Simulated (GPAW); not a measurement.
Entries from a set of simulations; values are calculated unless marked as measured.

```cif
data_na
_symmetry_space_group_name_H-M 'P 1'
_symmetry_Int_Tables_number 1
_cell_length_a 5.9821
_cell_length_b 5.9821
_cell_length_c 21.6633
_cell_angle_alpha 90.000
_cell_angle_beta 90.000
_cell_angle_gamma 60.000
_cell_volume 671.38
loop_
_atom_site_label
_atom_site_type_symbol
_atom_site_fract_x
_atom_site_fract_y
_atom_site_fract_z
_atom_site_occupancy
Na1 Na 0.00000 0.00000 0.41545 1
Na2 Na 0.33333 0.33333 0.47182 1
Na3 Na 0.66667 0.66667 0.50515 1
Na4 Na 0.00000 0.00000 0.56923 1
_calc_subject 'A 4-layer slab of Na(111): converging a work function'
_calc_method 'GPAW, PAW setups; slab in vacuum (and 1 further level or step)'
_calc_program 'GPAW 26.7.0'
_calc_settings_of_one_run 'mode pw, cutoff 400 eV, PBE, k mesh (6, 6), fermi-dirac smearing, smearing width 0.1 eV, nbands 140, dipole on, probe 6.8 Å'
_calc_cost '11 runs, 15 min in all on 1 thread of Arm Neoverse V1, shared host (the runs of this entry)'
_calc_notes 'The slab is only 3.3 Å thick between its outer nuclei, so the values belong to this film more than to the surface of the bulk metal. The in-plane lattice was kept as typed, which isn’t the functional’s own and leaves some strain; spin-orbit coupling and temperature are left out.'
_calc_work_function_upper_and_lower_face '2.698 and 2.743 eV'
_calc_dipole_along_the_normal '0.00750 e Å'
```

[Logs are printed without paths, hosts, clocks, repeated set-up lines and the standing remarks that a program may print on its own settings, such as how far it seeks lower states.]

[Hosts, paths, dates, database ids (printed as entryN), source tags and the programs' standing remarks are cut or masked in the printed files.]
